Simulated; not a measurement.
**Honeycomb AlP monolayer in a perpendicular field**

Wanted: the out-of-plane response of the honeycomb AlP monolayer. A positive field points along +c.

Main program and level: unnamed code; plane-wave DFT, PBE-D3(BJ), built-in PAW.

## (1) Set-up

The cell holds 2 atoms: 1 P and 1 Al. Cell: a = 3.940 Å, b = 3.940 Å, c = 31.600 Å, α = 90.0°, β = 90.0°, γ = 120.0°. Vacuum lies along c.

## (2) Relaxation

The starting cell is a guess, so the in-plane lattice and the atoms are relaxed first, with the slab cut off from its images along the normal.

The input, input.yaml:

```yaml
crystal:
  lattice:
    - [3.94, 0.0, 0.0]
    - [-1.97, 3.4121400909, 0.0]
    - [0.0, 0.0, 31.5999999996]
  atoms:
    - { symbol: P, position: [0.6666666667, 0.3333333333, 0.4952531646] }
    - { symbol: Al, position: [0.3333333333, 0.6666666667, 0.5047468354] }
  periodic: [true, true, false]
kpoints:
  mp_grid: { grid: [12, 12, 1] }
hamiltonian:
  xc: pbe
  dispersion: d3bj
scf:
  occupations: { method: fermi_dirac, width: 0.05 }
  convergence: { dr2_threshold: 1.0e-09 }
relax:
  f_tol: 0.004
  max_steps: 90
  cell: {}
output:
  write_potential: true
  write_density: true
  volumetric_format: npy
```

Run with:

```
> dft run input.yaml --threads 2 --pin off --max-ram 3072MiB --backend cpu --events-out ev --progress --plain --runs-dir out
```

Numbers of over 12 decimals in the logs are rounded to 6 here.

The program printed:

```text
Warning: relax.cell: scf.convergence.dr2_threshold = 1e-9 eV is looser than the 1.88519181925e-10 eV advised for a relaxation that steers and ends on the stress (1e-10 eV for each atom of the cell: 2, times the square of relax.cell.stress_2d_tol = 0.05 N/m over 10.3 Å (the atoms' height at the walk's start and 5 Å past either face), 4.854e-2 GPa, over a crystal's default 0.05). What an SCF threshold leaves in a stress goes as its square root, and in the free energy as the threshold itself, and one threshold admits the most on a small cell: [figures from the program's tests cut] Set scf.convergence.dr2_threshold to 1.88519181925e-10 eV or tighter. [rest of the remark cut]
Engine: dft, aarch64-unknown-linux-gnu
Pseudopotentials: kind: paw
Pseudopotential: P, paw, valence charge 5, recommended cutoff 420 eV (normal), P.paw
Pseudopotential: Al, paw, valence charge 3, recommended cutoff 420 eV (normal), Al.paw
Functional definition: PBE
  parameter kappa = 0.804
  parameter beta = 0.066725
  exchange = pbe_x(kappa = kappa, mu = beta*pi^2/3)
  correlation = pbe_c(beta = beta)
Crystal: 2 atoms, lattice volume = 424.825 Å³
Basis set: ecut = 420 eV, 8385 PW (Γ), exchange–correlation on 54×54×432 points (8 copies of the dense FFT grid, shifted against one another)
Bands: 8, of which v1, the nominal top of the filled ones, is band 4 counted from 1 (3 counted from 0)
Symmetry: 6 space group operations
Space group: P3m1 (ITA 156), of the structure as read, at distance tolerance 7.5e-5 Å
k-points: 19 of 144 (time reversal used)
Non-local potential: P, projectors of the file, l = 0: 2, l = 1: 2, l = 2: 2
Non-local potential: Al, projectors of the file, l = 0: 2, l = 1: 2, l = 2: 1
PAW form: soft (Blöchl's): semilocal exchange-correlation on the pseudo side does not see the compensation charge
PAW one-centre angular grid: P, 110 points (default); XC on 64 Gauss nodes
PAW one-centre angular grid: Al, 110 points (default); XC on 64 Gauss nodes
Initial density: superposition of atomic densities (neutral atoms: chi_scale 0, normalization atom), corrected by the library's trained network
Initial wavefunctions: pseudopotential atomic-orbital guess
Functional: x = pbe(κ = 0.804, μ = 0.219515), c = pbe(β = 0.066725)
SCF iter   1: F=—  HF=-1293.630516 eV  |F-HF|=—  |Δ(HF+E_count)|=         —  Δρ=1.30e-3  dr2=1.49e-2  ethr=1.77e-3  ⟨swp⟩=10.7  Hψ=2020  notcnv=0
preconditioner: auto → none  [insulator: Δε(μ)=2.239 eV  Ē_g=8.689 eV  σ=0.050 eV  W_gap=1.00  n_scr=14 (ndim 8)  ℏωp=5.1 eV  f_vac=0.817  D(μ)=0.00/eV (n_scr^D=0)  ε∞_Penn≈1.3]
SCF iter   2: F=—  HF=-1293.630386 eV  |F-HF|=—  |Δ(HF+E_count)|=   1.30e-4  Δρ=6.03e-4  dr2=5.80e-3  ethr=1.86e-4  ⟨swp⟩=3.5  Hψ=474  notcnv=0
SCF iter   3: F=—  HF=-1293.629889 eV  |F-HF|=—  |Δ(HF+E_count)|=   4.97e-4  Δρ=2.84e-4  dr2=1.48e-3  ethr=7.25e-5  ⟨swp⟩=3.7  Hψ=342  notcnv=0
SCF iter   4: F=—  HF=-1293.629874 eV  |F-HF|=—  |Δ(HF+E_count)|=   1.48e-5  Δρ=1.41e-4  dr2=1.22e-4  ethr=1.85e-5  ⟨swp⟩=2.8  Hψ=268  notcnv=0
SCF iter   5: F=—  HF=-1293.629997 eV  |F-HF|=—  |Δ(HF+E_count)|=   1.22e-4  Δρ=4.41e-5  dr2=1.03e-5  ethr=1.52e-6  ⟨swp⟩=2.9  Hψ=302  notcnv=0
SCF iter   6: F=—  HF=-1293.630040 eV  |F-HF|=—  |Δ(HF+E_count)|=   4.34e-5  Δρ=7.44e-6  dr2=2.54e-7  ethr=1.29e-7  ⟨swp⟩=2.9  Hψ=321  notcnv=0
SCF iter   7: F=—  HF=-1293.630053 eV  |F-HF|=—  |Δ(HF+E_count)|=   1.32e-5  Δρ=1.25e-6  dr2=1.28e-8  ethr=3.17e-9  ⟨swp⟩=3.1  Hψ=295  notcnv=0
SCF iter   8: F=-1293.630053 eV  HF=-1293.630053 eV  |F-HF|=1.39e-10  |Δ(HF+E_count)|=   3.01e-8  Δρ=2.24e-7  dr2=2.75e-10  ethr=1.25e-11  ⟨swp⟩=9.5  Hψ=1096  notcnv=0
SCF 1 converged in 8 iterations: F = -1293.630053 eV  dr2 = 2.75e-10
  greatest PAW one-centre occupation: 0.781 electrons in one spin orbital (limit 2), on the P atom at site 0 (counted from 0), in its partial waves of l = 0
relax step   1: F+E_penalty+E_count = -1293.63005338 eV  Δ(F+E_penalty+E_count) = +0.000e0 eV  max|allowed force component| = 1.421e-1 eV/Å  Δτ_max = 0.0000 Å  P = -0.835 N/m  Ω = 424.825 Å³  fix = [c, alpha, beta]  reactions: c -0.000 N/m  (8 SCF iters, accepted)
Crystal: 2 atoms, lattice volume = 421.810 Å³
Basis set: ecut = 420 eV, 8337 PW (Γ), exchange–correlation on 54×54×432 points (8 copies of the dense FFT grid, shifted against one another)
Initial density: handed on by an earlier stage of this run
Initial wavefunctions: those handed on with the density
iter 1 solved again at ethr=9.02e-6 eV; its pass at ethr=3.10e-3 eV (dr2=7.22e-4 eV) is discarded
SCF iter   1: F=—  HF=-1293.636969 eV  |F-HF|=—  |Δ(HF+E_count)|=         —  Δρ=2.76e-4  dr2=7.47e-4  ethr=9.02e-6  ⟨swp⟩=3.1  Hψ=1713  notcnv=0
preconditioner: auto → none  [insulator: Δε(μ)=2.330 eV  Ē_g=8.783 eV  σ=0.050 eV  W_gap=1.00  n_scr=14 (ndim 8)  ℏωp=5.1 eV  f_vac=0.816  D(μ)=0.00/eV (n_scr^D=0)  ε∞_Penn≈1.3]
SCF iter   2: F=—  HF=-1293.636796 eV  |F-HF|=—  |Δ(HF+E_count)|=   1.73e-4  Δρ=1.19e-4  dr2=2.35e-4  ethr=9.02e-6  ⟨swp⟩=2.4  Hψ=218  notcnv=0
SCF iter   3: F=—  HF=-1293.636765 eV  |F-HF|=—  |Δ(HF+E_count)|=   3.12e-5  Δρ=7.20e-5  dr2=8.73e-5  ethr=2.94e-6  ⟨swp⟩=2.7  Hψ=233  notcnv=0
SCF iter   4: F=—  HF=-1293.636771 eV  |F-HF|=—  |Δ(HF+E_count)|=   6.14e-6  Δρ=3.50e-5  dr2=1.09e-5  ethr=1.09e-6  ⟨swp⟩=2.2  Hψ=206  notcnv=0
SCF iter   5: F=—  HF=-1293.636769 eV  |F-HF|=—  |Δ(HF+E_count)|=   1.83e-6  Δρ=1.03e-5  dr2=6.12e-7  ethr=1.36e-7  ⟨swp⟩=2.4  Hψ=210  notcnv=0
SCF iter   6: F=—  HF=-1293.636781 eV  |F-HF|=—  |Δ(HF+E_count)|=   1.15e-5  Δρ=2.33e-6  dr2=7.71e-8  ethr=7.66e-9  ⟨swp⟩=2.5  Hψ=243  notcnv=0
SCF iter   7: F=—  HF=-1293.636781 eV  |F-HF|=—  |Δ(HF+E_count)|=   4.94e-9  Δρ=5.76e-7  dr2=3.70e-9  ethr=9.63e-10  ⟨swp⟩=2.6  Hψ=232  notcnv=0
SCF iter   8: F=-1293.636781 eV  HF=-1293.636781 eV  |F-HF|=1.60e-10  |Δ(HF+E_count)|=  2.68e-10  Δρ=1.60e-7  dr2=2.28e-10  ethr=1.25e-11  ⟨swp⟩=11.2  Hψ=985  notcnv=0
SCF 2 converged in 8 iterations: F = -1293.636781 eV  dr2 = 2.28e-10
relax step   2: F+E_penalty+E_count = -1293.63678062 eV  Δ(F+E_penalty+E_count) = -6.727e-3 eV  max|allowed force component| = 1.005e-1 eV/Å  Δτ_max = 0.0123 Å  P = -0.402 N/m  Ω = 421.810 Å³  energy of the carried Pulay correction = +5.948e-5 eV  fix = [c, alpha, beta]  reactions: c -0.000 N/m  (8 SCF iters, accepted)
Crystal: 2 atoms, lattice volume = 419.611 Å³
Basis set: ecut = 420 eV, 8277 PW (Γ), exchange–correlation on 54×54×432 points (8 copies of the dense FFT grid, shifted against one another)
iter 1 solved again at ethr=4.57e-5 eV; its pass at ethr=3.10e-3 eV (dr2=3.65e-3 eV) is discarded
SCF iter   1: F=—  HF=-1293.643023 eV  |F-HF|=—  |Δ(HF+E_count)|=         —  Δρ=4.59e-4  dr2=3.77e-3  ethr=4.57e-5  ⟨swp⟩=2.4  Hψ=1769  notcnv=0
preconditioner: auto → none  [insulator: Δε(μ)=2.369 eV  Ē_g=8.846 eV  σ=0.050 eV  W_gap=1.00  n_scr=14 (ndim 8)  ℏωp=5.1 eV  f_vac=0.817  D(μ)=0.00/eV (n_scr^D=0)  ε∞_Penn≈1.3]
SCF iter   2: F=—  HF=-1293.642955 eV  |F-HF|=—  |Δ(HF+E_count)|=   6.81e-5  Δρ=3.39e-4  dr2=3.16e-3  ethr=4.57e-5  ⟨swp⟩=2.9  Hψ=312  notcnv=0
SCF iter   3: F=—  HF=-1293.642324 eV  |F-HF|=—  |Δ(HF+E_count)|=   6.31e-4  Δρ=1.56e-4  dr2=1.39e-4  ethr=3.95e-5  ⟨swp⟩=2.3  Hψ=209  notcnv=0
SCF iter   4: F=—  HF=-1293.642336 eV  |F-HF|=—  |Δ(HF+E_count)|=   1.22e-5  Δρ=5.95e-5  dr2=1.20e-5  ethr=1.74e-6  ⟨swp⟩=2.9  Hψ=260  notcnv=0
SCF iter   5: F=—  HF=-1293.642357 eV  |F-HF|=—  |Δ(HF+E_count)|=   2.05e-5  Δρ=1.03e-5  dr2=3.66e-7  ethr=1.50e-7  ⟨swp⟩=2.8  Hψ=250  notcnv=0
SCF iter   6: F=—  HF=-1293.642370 eV  |F-HF|=—  |Δ(HF+E_count)|=   1.29e-5  Δρ=9.04e-7  dr2=5.67e-9  ethr=4.57e-9  ⟨swp⟩=2.8  Hψ=274  notcnv=0
SCF iter   7: F=-1293.642370 eV  HF=-1293.642370 eV  |F-HF|=1.41e-10  |Δ(HF+E_count)|=   1.35e-9  Δρ=2.32e-7  dr2=1.93e-10  ethr=1.25e-11  ⟨swp⟩=12.4  Hψ=1080  notcnv=0
SCF 3 converged in 7 iterations: F = -1293.642370 eV  dr2 = 1.93e-10
  greatest PAW one-centre occupation: 0.779 electrons in one spin orbital (limit 2), on the P atom at site 0 (counted from 0), in its partial waves of l = 0
relax step   3: F+E_penalty+E_count = -1293.64236966 eV  Δ(F+E_penalty+E_count) = -5.589e-3 eV  max|allowed force component| = 4.004e-2 eV/Å  Δτ_max = 0.0357 Å  P = +0.071 N/m  Ω = 419.611 Å³  energy of the carried Pulay correction = +1.031e-4 eV  fix = [c, alpha, beta]  reactions: c +0.000 N/m  (7 SCF iters, accepted)
[...]
relax step   4: F+E_penalty+E_count = -1293.64543811 eV  Δ(F+E_penalty+E_count) = -3.068e-3 eV  max|allowed force component| = 6.479e-3 eV/Å  Δτ_max = 0.0755 Å  P = -0.059 N/m  Ω = 422.360 Å³  energy of the carried Pulay correction = +4.860e-5 eV  fix = [c, alpha, beta]  reactions: c -0.000 N/m  (8 SCF iters, accepted)
[...]
relax step   5: F+E_penalty+E_count = -1293.64560157 eV  Δ(F+E_penalty+E_count) = -1.635e-4 eV  max|allowed force component| = 2.136e-3 eV/Å  Δτ_max = 0.0165 Å  P = -0.004 N/m  Ω = 422.050 Å³  energy of the carried Pulay correction = +5.473e-5 eV  fix = [c, alpha, beta]  reactions: c -0.000 N/m  (7 SCF iters, accepted)
[...]
relax step   6: F+E_penalty+E_count = -1293.64562137 eV  Δ(F+E_penalty+E_count) = -1.980e-5 eV  max|allowed force component| = 2.276e-4 eV/Å  Δτ_max = 0.0090 Å  P = -0.008 N/m  Ω = 422.097 Å³  energy of the carried Pulay correction = +5.380e-5 eV  fix = [c, alpha, beta]  reactions: c -0.000 N/m  (6 SCF iters, accepted)
Initial wavefunctions: pseudopotential atomic-orbital guess (no wavefunctions were taken with the density)
iter 1 solved again at ethr=8.27e-7 eV; its pass at ethr=3.10e-3 eV (dr2=6.62e-5 eV) is discarded
SCF iter   1: F=—  HF=-1293.645519 eV  |F-HF|=—  |Δ(HF+E_count)|=         —  Δρ=2.06e-6  dr2=6.96e-9  ethr=8.27e-7  ⟨swp⟩=4.7  Hψ=2650  notcnv=0
eigensolver tolerance schedule: the retry pair's looser diagonalisation over-reported the residual by 9501.18 of it (diagonalisation noise at an unbounded share of the residual, at the tolerance the schedule requests for it); recorded, not acted on — ethr = c·dr2/N_el stays at c = 1.0e-1
SCF iter   2: F=—  HF=-1293.645569 eV  |F-HF|=—  |Δ(HF+E_count)|=   5.02e-5  Δρ=1.17e-6  dr2=2.48e-9  ethr=8.70e-11  ⟨swp⟩=5.2  Hψ=436  notcnv=0
SCF iter   3: F=-1293.645569 eV  HF=-1293.645569 eV  |F-HF|=2.87e-9  |Δ(HF+E_count)|=   2.01e-9  Δρ=8.13e-7  dr2=8.95e-10  ethr=1.25e-11  ⟨swp⟩=15.2  Hψ=1352  notcnv=0
SCF 7 converged in 3 iterations: F = -1293.645569 eV  dr2 = 8.95e-10
relax step   7: F+E_penalty+E_count = -1293.64556904 eV  Δ(F+E_penalty+E_count) = +5.233e-5 eV  max|allowed force component| = 2.296e-4 eV/Å  Δτ_max = 0.0000 Å  P = -0.009 N/m  Ω = 422.097 Å³  fix = [c, alpha, beta]  reactions: c -0.000 N/m  stress off target by 8.66e-3 N/m on what of the cell is left free  SCF on the basis re-selected at this cell (its energy is not comparable with the rows above)  (3 SCF iters)
basis re-selected at this cell: Δ(F+E_penalty+E_count) = +5.233e-5 eV, ΔP = -0.001 N/m vs the last step (what re-selecting the basis moved, of the pressure what is left beyond the Pulay correction that the steps carried, after the strain that the cell walked since its last selection, with what the two solves' SCF thresholds leave and, on support functions, any second-order correction that the steps lacked; it is no m [...]
WARN: The output density's exchange-correlation potential varies sharply where the density is thin. Do not read a vacuum level from v_tot or v_xc, or from such a field of the output density. On a cell that repeats whose density bears no net charge and no dipole along the vacuum's axis use v_es (v_loc + v_h of the components); under efield.dipole_correction with no amplitude use v_es + v_field, which holds any externa [...]
SCF converged after 3 iterations
Free energy (F): -1293.645569 eV
Harris-Foulkes:  -1293.645569 eV  (|F-HF|=2.87e-9)
Internal energy: -1293.645569 eV  (E = F + TS)
E sigma→0 (E₀):  -1293.645569 eV
Fermi energy:    -4.184955 eV
--- Per-component energies (eV) ---
  E_band       = -76.350381
  E_kinetic    = 91.708263
  E_local      = -3202.086190  (includes V_loc(G=0)·N_el)
  E_nonlocal   = 44.835233
  E_hartree    = 1544.315246
  E_xc         = -100.116693
  E_vxc        = -88.056762  (∫ρ·V_xc dr)
  E_paw        = -1036.918849  (= ΣΔE_a)
  E_vpaw       = -11.381137  (= ΣTr[D̂ρ^β])
  E_aug_tail   = 0.000001  (compensation charges beyond the density's cutoff)
  E_ewald      = 1364.868375
  E_disp       = -0.250955  (pairwise vdW)
  E_smearing   = -0.000000  (= −TS)
  E_closure    = 0.000000  (closes the sum)
  Σ components = -1293.645569   (vs F -1293.645569, Δ=0.00e0)
--- Forces (eV/Å), atoms counted from 1 ---
  atom   1  P      0.00000000    -0.00000000     0.00023085
  atom   2  Al     0.00000000     0.00000000    -0.00022838
  max |Σ_I F_I| component: 2.47e-6 eV/Å
--- 2D stress c σ (N/m, compression-positive) ---
       -0.008664       0.000000      -0.000000
        0.000000      -0.008664       0.000000
       -0.000000       0.000000      -0.000000
  P = ½ c Tr σ = -0.0087 N/m
--- Band table (eV; the first three rows and the last of 19) ---
  k-point 0: bands = ["-15.9630", "-7.2551", "-6.2971", "-6.2971", "-2.9667", "-0.9267", "-0.7851", "-0.7851"]
  k-point 1: bands = ["-15.9005", "-7.1863", "-6.7651", "-6.3875", "-2.6051", "-0.9389 (-0.9389°)", "-0.7174", "-0.5413"]
  k-point 2: bands = ["-15.7184", "-7.7339", "-6.9838", "-6.6102", "-2.2179", "-0.9841 (-0.9841°)", "-0.2036", "-0.1071"]
  k-point 18: bands = ["-14.4335", "-10.4152", "-8.8545", "-5.3533", "-2.6876", "0.0493", "0.5619", "0.9798"]
  ° read free of the cell's end (the report's vacuum.weakly_bound_levels)
--- Relaxed structure (6 steps of the walk, 6 accepted, 1 SCFs on fresh bases) ---
  F+E_penalty+E_count = -1293.64556904 eV   max|allowed force component| = 2.296e-4 eV/Å   (the final SCF, on the basis selected at the relaxed cell)
  cell:  # Å, volume = 422.0972 Å³
    - [3.927330, 0, 0]
    - [-1.963665, 3.401167, 0]
    - [0, 0, 31.5999999996]
  atoms:
    - { symbol: P, position: [0.666667, 0.333333, 0.499965] }
    - { symbol: Al, position: [0.333333, 0.666667, 0.500035] }
```

Run time: 32 s. Hardware: 2 threads of Arm Neoverse V1, shared host; peak memory 0.52 GiB.

The steps of the relaxation:

```
step  energy less that of the first step (eV)  largest force component (eV/Å)  volume (Å³)
   1                                   0.0000                          0.1421       424.83
   2                                  -0.0067                          0.1005       421.81
   3                                  -0.0123                          0.0400       419.61
   4                                  -0.0154                          0.0065       422.36
   5                                  -0.0155                          0.0021       422.05
   6                                  -0.0156                          0.0002       422.10
  7*                                  -0.0155                          0.0002       422.10
```

Relaxation steps marked * repeat the geometry before them on a plane-wave basis chosen anew for their cell, so energy and pressure can jump there.

Forces are held to the 6 operations that the run works with; a distortion that breaks them can't arise in this run.

```
cell as run  before  after  change
      a (Å)   3.940  3.927  -0.3 %
      b (Å)   3.940  3.927  -0.3 %
```

The atoms that moved most (Å, along periodic axes as changes of fractional coordinates times the final cell, across vacuum about the mean position):

```
atom     dx     dy      dz  length
  P1  0.000  0.000   0.149   0.149
 Al2  0.000  0.000  -0.149   0.149
```

Final coordinates:

```xyz
2
Lattice="3.9273 0.0000 0.0000 -1.9637 3.4012 0.0000 0.0000 0.0000 31.6000" Properties=species:S:1:pos:R:3
P     1.9637    1.1337   15.7989
Al    0.0000    2.2674   15.8011
```

Numbers from this step:

| Property | Result |
| --- | --- |
| gap on the k-mesh | 2.349 eV |

The lattice constant a goes from 3.940 to 3.927 Å.

(Part 1 of 2 ends here.)

[Logs are printed without paths, hosts, clocks, repeated set-up lines and the standing remarks that a program may print on its own settings, such as how far it seeks lower states.]

[Hosts, paths, dates, database ids (printed as entryN), source tags and the programs' standing remarks are cut or masked in the printed files.]

[Maps of the electrostatic potential energy from the program leave out the sawtooth potential of an applied field or a dipole correction, so their vacuum need not be flat; planar profiles and work functions include it.]
